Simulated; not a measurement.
## One crystal, many levels of theory: AlN (honeycomb monolayer)

Which level of theory is worth its cost for the gap of AlN (honeycomb monolayer)?

Program: an electronic-structure code. Level of theory: density functionals, hybrids and G0W0, plane waves, PAW. Results are calculated unless marked as measured.

In doubt: masses and optical values from hybrid runs of this build are listed as unsure (step 7), which bears on the screening that GW takes from such a start.

## Step 1: The starting structure

The cell holds 2 atoms: 1 Al and 1 N. Its edges and angles: a = 3.126 Å, b = 3.126 Å, c = 23.200 Å, α = 90.0°, β = 90.0°, γ = 120.0°. Vacuum lies along c.

The structure was relaxed with PBE. The runs that relaxed it are not among those shown. The Coulomb interaction is cut off across the vacuum.

## Step 2: PBE on the 9×9×1 mesh

Levels along a band path, at the cheap level, show where the edges lie and whether the meshes to come will hold them.

This step: DFT, PBE, plane waves, PAW; PAW set soft_1.

The input, input.yaml:

```yaml
crystal:
  lattice:
    - [3.1264613863, 0.0, 0.0]
    - [-1.5632306931, 2.7075949845, 0.0]
    - [0.0, 0.0, 23.2]
  atoms:
    - { symbol: Al, position: [0.3333333333, 0.6666666667, 0.5000000517] }
    - { symbol: "N", position: [0.6666666667, 0.3333333333, 0.4999999483] }
  periodic: [true, true, false]
kpoints:
  mp_grid: { grid: [9, 9, 1] }
  band_path:
    path:
      - [0, 0, 0]
      - [0.5, 0, 0]
      - [0.3333333333333, 0.3333333333333, 0]
      - [0, 0, 0]
    npoints: 10
hamiltonian:
  xc: pbe
  pseudopotentials: { kind: paw, paw: { folder: soft_1 } }
scf:
  occupations: { method: fermi_dirac, width: 0.02 }
  n_extra_bands: 4
output:
  eigenvalues: true
  write_density: true
  write_potential: true
  elf: true
  volumetric_format: npy
```

Started as:

```bash
dft run input.yaml --threads 4 --pin off --max-ram 17510MiB --backend cpu --events-out ev --progress --plain --runs-dir out
```

Numbers of over 12 decimals in the logs are rounded to 6 here.

What it wrote:

```text
Warning: the atoms were moved onto the symmetric positions of the space group found under crystal.symmetry.tolerance 1.0e-5 (fractional; no operation is sought that the atoms, as they stand in a round, miss by more than twice it, and no atom is moved by as much as it), and the run uses the moved positions. Before a round's move an operation carried an atom to 2.40e-6 Å from where it should land, the largest such dist [...]
scf.n_extra_bands = 4 over 4 filled bands (N_el = 8.0): the run solves 8 bands
Engine: dft, aarch64-unknown-linux-gnu
Pseudopotentials: kind: paw
Pseudopotential: Al, paw, valence charge 3, recommended cutoff 420 eV (normal), soft_1/Al.paw
Pseudopotential: N, paw, valence charge 5, recommended cutoff 420 eV (normal), soft_1/N.paw
Functional definition: PBE
  parameter kappa = 0.804
  parameter beta = 0.066725
  exchange = pbe_x(kappa = kappa, mu = beta*pi^2/3)
  correlation = pbe_c(beta = beta)
Crystal: 2 atoms, lattice volume = 196.392 Å³
Basis set: ecut = 420 eV, 3809 PW (Γ)
Bands: 8, of which v1, the nominal top of the filled ones, is band 4 counted from 1 (3 counted from 0)
Symmetry: 12 space group operations
Space group: P-6m2 (ITA 187), of the structure as read, at distance tolerance 5.8e-5 Å
k-points: 12 of 81 (time reversal used)
Non-local potential: Al, projectors of the file, l = 0: 2, l = 1: 2, l = 2: 1
Non-local potential: N, projectors of the file, l = 0: 2, l = 1: 2, l = 2: 1
PAW form: soft (Blöchl's): semilocal exchange-correlation on the pseudo side does not see the compensation charge
PAW one-centre angular grid: Al, 110 points (default); XC on 64 Gauss nodes
PAW one-centre angular grid: N, 110 points (default); XC on 64 Gauss nodes
Initial density: superposition of atomic densities (neutral atoms: chi_scale 0, normalization atom)
Initial wavefunctions: pseudopotential atomic-orbital guess
Functional: x = pbe(κ = 0.804, μ = 0.219515), c = pbe(β = 0.066725)
SCF iter   1: F=—  HF=-927.118324 eV  |F-HF|=—  |Δ(HF+E_count)|=         —  Δρ=6.84e-2  dr2=1.28e1  ethr=3.10e-3  ⟨swp⟩=10.8  Hψ=1242  notcnv=0
preconditioner: auto → none  [insulator: Δε(μ)=6.060 eV  Ē_g=15.221 eV  σ=0.020 eV  W_gap=1.00  n_scr=10 (ndim 8)  ℏωp=7.5 eV  f_vac=0.744  D(μ)=0.00/eV (n_scr^D=0)  ε∞_Penn≈1.2]
SCF iter   2: F=—  HF=-924.210848 eV  |F-HF|=—  |Δ(HF+E_count)|=    2.91e0  Δρ=4.81e-2  dr2=3.52e0  ethr=3.10e-3  ⟨swp⟩=4.9  Hψ=443  notcnv=0
SCF iter   3: F=—  HF=-923.280641 eV  |F-HF|=—  |Δ(HF+E_count)|=   9.30e-1  Δρ=1.05e-2  dr2=1.63e-1  ethr=3.10e-3  ⟨swp⟩=3.6  Hψ=335  notcnv=0
SCF iter   4: F=—  HF=-923.250869 eV  |F-HF|=—  |Δ(HF+E_count)|=   2.98e-2  Δρ=3.08e-3  dr2=3.30e-2  ethr=2.04e-3  ⟨swp⟩=4.7  Hψ=304  notcnv=0
SCF iter   5: F=—  HF=-923.241698 eV  |F-HF|=—  |Δ(HF+E_count)|=   9.17e-3  Δρ=1.18e-3  dr2=4.88e-3  ethr=4.13e-4  ⟨swp⟩=3.4  Hψ=215  notcnv=0
SCF iter   6: F=—  HF=-923.240135 eV  |F-HF|=—  |Δ(HF+E_count)|=   1.56e-3  Δρ=1.52e-4  dr2=5.44e-5  ethr=6.10e-5  ⟨swp⟩=4.0  Hψ=222  notcnv=0
SCF iter   7: F=—  HF=-923.240104 eV  |F-HF|=—  |Δ(HF+E_count)|=   3.01e-5  Δρ=4.44e-5  dr2=7.10e-6  ethr=6.80e-7  ⟨swp⟩=2.5  Hψ=182  notcnv=0
SCF iter   8: F=-923.240102 eV  HF=-923.240102 eV  |F-HF|=3.98e-9  |Δ(HF+E_count)|=   1.97e-6  Δρ=3.94e-6  dr2=1.36e-8  ethr=1.25e-9  ⟨swp⟩=6.2  Hψ=877  notcnv=0
SCF 1 converged in 8 iterations: F = -923.240102 eV  dr2 = 1.36e-8
[...]
NSCF: frozen V_eff on 31 k-points
WARN: The output density's exchange-correlation potential varies sharply where the density is thin. Do not read a vacuum level from v_tot or v_xc, or from such a field of the output density. On a cell that repeats whose density bears no net charge and no dipole along the vacuum's axis use v_es (v_loc + v_h of the components); under efield.dipole_correction with no amplitude use v_es + v_field, which holds any externa [...]
SCF converged after 8 iterations
Free energy (F): -923.240102 eV
Harris-Foulkes:  -923.240102 eV  (|F-HF|=3.98e-9)
Internal energy: -923.240102 eV  (E = F + TS)
E sigma→0 (E₀):  -923.240102 eV
Fermi energy:    -3.858906 eV
--- Per-component energies (eV) ---
  E_band       = -80.289777
  E_kinetic    = 153.000333
  E_local      = -3797.040377  (includes V_loc(G=0)·N_el)
  E_nonlocal   = 45.117852
  E_hartree    = 1823.620327
  E_xc         = -97.289874
  E_vxc        = -104.497367  (∫ρ·V_xc dr)
  E_paw        = -597.888912  (= ΣΔE_a)
  E_vpaw       = -24.109474  (= ΣTr[D̂ρ^β])
  E_aug_tail   = 0.000868  (compensation charges beyond the density's cutoff)
  E_ewald      = 1547.239682
  E_smearing   = -0.000000  (= −TS)
  E_closure    = 0.000000  (closes the sum)
  Σ components = -923.240102   (vs F -923.240102, Δ=0.00e0)
--- Band table (eV; the first three rows and the last of 12) ---
  k-point 0: bands = ["-18.9887", "-7.5693", "-6.0321", "-6.0321", "-2.4131", "-0.4459 (-0.4517°)", "0.1763", "0.6965"]
  k-point 1: bands = ["-18.8580", "-7.4016", "-6.6742", "-6.1285", "-1.9774", "-0.2480 (-0.2524°)", "0.4627", "0.9128"]
  k-point 2: bands = ["-18.4993", "-7.9734", "-6.9275", "-6.3584", "-1.0666", "0.2435 (0.2424°)", "1.2497", "1.5189"]
  k-point 11: bands = ["-17.4203", "-9.1449", "-8.9152", "-5.3187", "0.7131", "2.7670", "2.9793", "3.8243"]
  ° read free of the cell's end (the report's vacuum.weakly_bound_levels)
```

Run time: 1.8 s. Hardware: 4 threads of Arm Neoverse V1, shared host; peak memory 0.4 GiB.

The column dr2 measures how far the density is from self-consistency, as an energy; F and HF (Harris–Foulkes) agree once it is small.

Numbers from this step:

```
filled bands                    : 4
gap                             : 2.906 eV
valence top at                  : K
conduction bottom at            : Γ
least direct gap                : 3.619 eV
cell height                     : 23.20 Å
thickness between outer atoms   : 1.78e-15 Å
ionisation potential (top face) : 5.319 eV
electron affinity (top face)    : 2.413 eV
```

The gap is indirect, with the least direct gap 0.71 eV higher.

## Step 3: r2SCAN on the 9×9×1 mesh

The meta-GGA depends on the orbitals through the kinetic-energy density, which usually opens the gap somewhat.

This step: DFT, r2SCAN, plane waves, PAW; PAW set soft_1.

input.yaml, the sections that differ from step 2:

```yaml
kpoints:
  mp_grid: { grid: [9, 9, 1] }
  band_path:
    path: [[0.0, 0.0, 0.0], [0.5, 0.0, 0.0], [0.3333333333, 0.3333333333, 0.0]]
    npoints: 1
hamiltonian:
  xc: r2scan
  pseudopotentials: { kind: paw, paw: { folder: soft_1 } }
scf:
  occupations: { method: fixed }
  n_extra_bands: 4
# crystal, output: as in step 2
```

What it wrote:

```text
[...]
Crystal: 2 atoms, lattice volume = 196.392 Å³
Basis set: ecut = 500 eV, 4957 PW (Γ), exchange–correlation on 96×96×720 points (64 copies of the dense FFT grid, shifted against one another)
Bands: 8, of which v1, the nominal top of the filled ones, is band 4 counted from 1 (3 counted from 0)
[... 1 set-up line as in the run before ...]
[...]
k-points: 12 of 81 (time reversal used)
[...]
SCF iter   1: F=—  HF=-930.712467 eV  |F-HF|=—  |Δ(HF+E_count)|=         —  Δρ=6.54e-2  dr2=1.19e1  dr2_τ=9.57e-1  ethr=3.10e-3  ⟨swp⟩=6.5  Hψ=790  notcnv=0  defer=23
[...]
SCF iter   8: F=-927.299041 eV  HF=-927.299041 eV  |F-HF|=9.37e-10  |Δ(HF+E_count)|=   2.06e-8  Δρ=7.92e-7  dr2=2.07e-9  dr2_τ=3.17e-11  ethr=4.09e-10  ⟨swp⟩=2.8  Hψ=456  notcnv=0
SCF 1 converged in 8 iterations: F = -927.299041 eV  dr2 = 2.07e-9
[...]
NSCF: frozen V_eff on 3 k-points
[...]
SCF converged after 8 iterations
Free energy (F): -927.299041 eV
[...]
Internal energy: -927.299041 eV  (E = F + TS)
E sigma→0 (E₀):  -927.299041 eV
Fermi energy:    -5.543612 eV
[...]
--- Band table (eV; the first three rows and the last of 12) ---
[...]
° read free of the cell's end (the report's vacuum.weakly_bound_levels)
```

It took 3.7 s on 4 threads; peak memory 0.71 GiB.

Numbers from this step:

```yaml
gap: 3.404 eV
valence_top_at: K
conduction_bottom_at: Γ
least_direct_gap: 4.120 eV
cell_height: 23.20 Å
thickness_between_outer_atoms: 1.78e-15 Å
ionisation_potential_top_face: 5.544 eV
electron_affinity_top_face: 2.140 eV
```

The gap stands +0.50 eV against PBE.

## Step 4: HSE06 on the 6×6×1 mesh

The screened hybrid is the usual rung above semilocal functionals: a quarter of exact exchange, cut off beyond a few ångström.

This step: DFT, HSE06, plane waves, PAW; PAW set soft_1.

input.yaml: that of step 3 with these lines changed.

```diff
@@ -10,3 +10,3 @@
 kpoints:
-  mp_grid: { grid: [9, 9, 1] }
+  mp_grid: { grid: [6, 6, 1] }
   band_path:
@@ -15,3 +15,3 @@
 hamiltonian:
-  xc: r2scan
+  xc: hse06
   pseudopotentials: { kind: paw, paw: { folder: soft_1 } }
@@ -20,7 +20,4 @@
   n_extra_bands: 4
+  convergence: { dr2_threshold: 1.0e-10 }
 output:
   eigenvalues: true
-  write_density: true
-  write_potential: true
-  elf: true
-  volumetric_format: npy
```

What it wrote:

```text
[...]
davidson cushion auto → on  (no smearing: the cushion is to keep the highest requested band from converging to the state above it; pin scf.eigensolver.cushion to override)
Crystal: 2 atoms, lattice volume = 196.392 Å³
Basis set: ecut = 420 eV, 3809 PW (Γ)
Bands: 8, of which v1, the nominal top of the filled ones, is band 4 counted from 1 (3 counted from 0)
[... 1 set-up line as in the run before ...]
[...]
Free energy (F): -923.593853 eV
Frozen-core exchange: fock
[...]
Internal energy: -923.593853 eV  (E = F + TS)
E sigma→0 (E₀):  -923.593853 eV
Fermi energy:    -6.054410 eV
[...]
--- Band table (eV; the first three rows and the last of 7) ---
[...]
the weakly bound empty levels are not read free of the cell's end (exact_exchange)
```

Elapsed: 14 s, on 4 threads; peak memory 0.83 GiB; 52 s of CPU time.

This step gave:

```yaml
gap: 4.018 eV
valence_top_at: K
conduction_bottom_at: Γ
least_direct_gap: 4.827 eV
ionisation_potential_top_face: 6.054 eV
electron_affinity_top_face: 2.037 eV
```

The gap stands +1.11 eV against PBE.

## Step 5: PBE0 on the 6×6×1 mesh

PBE0 differs from HSE06 by long-range exchange, so the pair shows what that tail is worth.

This step: DFT, PBE0, plane waves, PAW; PAW set soft_1.

input.yaml: that of step 4 with these lines changed.

```diff
@@ -15,3 +15,3 @@
 hamiltonian:
-  xc: hse06
+  xc: pbe0
   pseudopotentials: { kind: paw, paw: { folder: soft_1 } }
@@ -20,4 +20,7 @@
   n_extra_bands: 4
-  convergence: { dr2_threshold: 1.0e-10 }
 output:
   eigenvalues: true
+  write_density: true
+  write_potential: true
+  elf: true
+  volumetric_format: npy
```

What it wrote:

```text
[...]
Crystal: 2 atoms, lattice volume = 196.392 Å³
Basis set: ecut = 420 eV, 3809 PW (Γ)
Bands: 8, of which v1, the nominal top of the filled ones, is band 4 counted from 1 (3 counted from 0)
[... 1 set-up line as in the run before ...]
[...]
k-points: 7 of 36 (time reversal used)
[...]
SCF 3 converged in 2 iterations: F = -923.824792 eV  dr2 = 1.12e-8
[...]
Free energy (F): -923.824792 eV
Frozen-core exchange: fock
[...]
Internal energy: -923.824792 eV  (E = F + TS)
E sigma→0 (E₀):  -923.824792 eV
Fermi energy:    -6.447023 eV
[...]
--- Band table (eV; the first three rows and the last of 7) ---
[...]
the weakly bound empty levels are not read free of the cell's end (exact_exchange)
```

Wall time 15 s (4 threads); peak memory 0.81 GiB.

Numbers from this step:

```yaml
gap: 4.744 eV
valence_top_at: K
conduction_bottom_at: Γ
least_direct_gap: 5.552 eV
ionisation_potential_top_face: 6.447 eV
electron_affinity_top_face: 1.703 eV
```

The gap stands +1.84 eV against PBE.

## Step 6: G0W0@PBE, 6×6×1 mesh, 380 empty bands, screening to 90 eV, PAW set soft_1 files

Now the one-shot GW correction: screening in the RPA, then the self-energy of the levels asked for. This step takes PAW set soft_1 files.

This step: G0W0 on PBE, plane waves, PAW; PAW set soft_1.

The input, input.yaml:

```yaml
crystal:
  lattice:
    - [3.1264613863, 0.0, 0.0]
    - [-1.5632306931, 2.7075949845, 0.0]
    - [0.0, 0.0, 23.2]
  atoms:
    - { symbol: Al, position: [0.3333333333, 0.6666666667, 0.5000000517] }
    - { symbol: "N", position: [0.6666666667, 0.3333333333, 0.4999999483] }
  periodic: [true, true, false]
kpoints:
  mp_grid: { grid: [6, 6, 1] }
hamiltonian:
  xc: pbe
  pseudopotentials: { kind: paw, paw: { folder: soft_1 } }
scf:
  occupations: { method: fixed }
  convergence: { dr2_threshold: 1.0e-10 }
gw:
  n_empty_bands: 380
  ecut_chi: 90.0
  qp_bands: [v2, c2]
  qp_kpoints: band_edges
  screening: { model: contour_deformation }
```

What it wrote:

```text
[...]
Crystal: 2 atoms, lattice volume = 196.392 Å³
Basis set: ecut = 420 eV, 3809 PW (Γ)
Bands: 8, of which v1, the nominal top of the filled ones, is band 4 counted from 1 (3 counted from 0)
[... 1 set-up line as in the run before ...]
[...]
k-points: 7 of 36 (time reversal used)
[...]
1     6     -0.0202    -2.2548    -1.3384    -4.2994  0.8884     0.6918     0.6860  root
[...]
6     3     -8.9134   -20.3371     3.6420   -15.0780  0.7356   -10.6189   -10.5304  root
     6     4     -5.3169   -19.5490     2.5252   -15.6268  0.7658    -6.7514    -6.7138  root
     6     5      0.7140    -3.9205    -3.2701    -8.3349  0.8164     1.8821     1.8582  root
     6     6      2.7682    -5.2379    -3.7217   -10.2378  0.7666     4.1065     4.0465  root
[key lines of the parts left out:]
SCF converged after 10 iterations
Free energy (F): -923.239321 eV
Fermi energy:    -5.316924 eV
```

Elapsed: 91 s, on 4 threads; peak memory 2.5 GiB.

Numbers from this step:

```yaml
bands_summed: 384
plane_waves_in_the_screening_matrix: 413
g0w0_gap_on_the_mesh: 5.309 eV
k_of_the_valence_top: 0.3333, 0.3333, 0
k_of_the_conduction_bottom: 0, 0, 0
starting_gap_on_the_mesh: 2.905 eV
least_direct_g0w0_gap_on_the_computed_points: 5.954 eV
```

The gap on the mesh goes from 2.90 eV to 5.31 eV, a correction of +2.40 eV. Between the two edge states, bare exchange in place of the xc potential would open the gap by 7.20 eV, and correlation takes back 4.79 eV.

## Step 7: G0W0@HSE06, 6×6×1 mesh, 176 empty bands, screening to 54 eV, PAW set soft_1 files

The same correction from a different start measures what one shot leaves open. Bands and cutoff are not those of the step before, so part of the change comes from them.

This step: G0W0 on HSE06, plane waves, PAW; PAW set soft_1.

input.yaml, the sections that differ from step 6:

```yaml
hamiltonian:
  xc: hse06
  pseudopotentials: { kind: paw, paw: { folder: soft_1 } }
scf:
  occupations: { method: fixed }
gw:
  n_empty_bands: 176
  ecut_chi: 54.0
  qp_bands: [v2, c2]
  qp_kpoints: band_edges
  screening: { model: contour_deformation }
# crystal, kpoints: as in step 6
```

What it wrote:

```text
[...]
Crystal: 2 atoms, lattice volume = 196.392 Å³
Basis set: ecut = 420 eV, 3809 PW (Γ)
Bands: 8, of which v1, the nominal top of the filled ones, is band 4 counted from 1 (3 counted from 0)
[... 1 set-up line as in the run before ...]
[...]
k-points: 7 of 36 (time reversal used)
[...]
1     5     -1.1961    -3.3989    -1.8358    -6.1541  0.8879    -0.2701    -0.2767  root
     1     6      0.1803    -1.5076    -0.9335    -3.0157  0.9275     0.7569     0.7549  root
[...]
6     3     -9.9821   -20.4503     3.2100   -16.3952  0.7815   -10.8404   -10.8271  root
     6     4     -6.0541   -19.5176     2.3678   -16.4173  0.8103    -6.7927    -6.7866  root
     6     5      1.2928    -3.6686    -2.8087    -7.5701  0.8538     2.3999     2.3855  root
     6     6      3.4321    -2.0819    -2.5039    -5.5455  0.8689     4.4029     4.3918  root
[key lines of the parts left out:]
Free energy (F): -923.593853 eV
Fermi energy:    -6.054093 eV
```

The job ended after 75 s (4 threads; peak memory 0.84 GiB; 4.3 min of CPU time).

This step gave:

```
bands summed                                 : 180
plane waves in the screening matrix          : 153
G0W0 gap on the mesh                         : 5.668 eV
k of the valence top                         : 0.3333, 0.3333, 0
k of the conduction bottom                   : 0, 0, 0
starting gap on the mesh                     : 4.017 eV
least direct G0W0 gap on the computed points : 6.258 eV
```

Against the run with 6×6×1 mesh, 380 empty bands, screening to 90 eV, PAW set soft_1 files on PBE, the gap moves by +0.36 eV, while the start moved by +1.11 eV.

## Step 8: All levels together

Times are wall times on 4 threads of Arm Neoverse V1, shared host, good to a factor of about two. G0W0 rows are gaps on the mesh, lowered by the amount that the mesh misses the start's edges, a rough step that assumes the same correction there, and left as they are where G0W0 moved an edge. Each GW time includes its own self-consistent start, and the row with a band path holds that path's cost.

```tsv
level	mesh	empty bands, cutoff	gap (eV)	least direct gap (eV)	time
PBE	9×9×1	-	2.91	3.62	1.8 s
r2SCAN	9×9×1	-	3.40	4.12	3.7 s
HSE06	6×6×1	-	4.02	4.83	14 s
PBE0	6×6×1	-	4.74	5.55	15 s
G0W0@PBE	6×6×1	380, 90 eV	5.31	-	91 s
G0W0@HSE06	6×6×1	176, 54 eV	5.67	-	75 s
```

## Step 9: Outcome

| Quantity | Value |
| --- | --- |
| PBE | 2.91 eV |
| r2SCAN | 3.40 eV |
| HSE06 | 4.02 eV |
| PBE0 | 4.74 eV |
| G0W0@PBE | 5.31 eV (384 bands) |
| G0W0@HSE06 | 5.67 eV (180 bands) |
| how G0W0 is read | gap on the mesh, lowered by the amount that the mesh misses the start's edges, a rough step that assumes the same correction there |
| known limits | not at the basis limit; coarse mesh for a sheet |

In words: No functional comes within 0.25 eV of G0W0@PBE. Of the functionals, PBE0 lies nearest G0W0@PBE (−0.57 eV), at 0.16 times its time. The G0W0 values span 0.36 eV over their starting points, which themselves span 1.11 eV; the highest and lowest are at different counts of bands, so the spread is not like for like. PBE0 lies 0.73 eV above HSE06, from the long-range exchange that HSE06 screens away. The G0W0 rows differ in bands and cutoff, so their differences hold a basis part of either sign. Bands and cutoff are finite, so the gap is not at the basis limit. The miss can reach some tenths of an eV and take either sign; the mesh is an error of its own. The mesh in the plane is coarse for a sheet; gap and any exciton binding can still move on denser ones.

[Paths, hosts, dates, memory and timing lines, banners, echoed tables and standing remarks are left out of the program output.]

[Logs are printed without paths, hosts, clocks, repeated set-up lines and the standing remarks that a program may print on its own settings, such as how far it seeks lower states.]

[Runs of the session that timed out or met a known fault of the program may be left out.]

[Cells called generated may have been cut or substituted from an entry of the Crystallography Open Database or the Materials Project.]

[Hosts, paths, dates, database ids (printed as entryN), source tags and the programs' standing remarks are cut or masked in the printed files.]
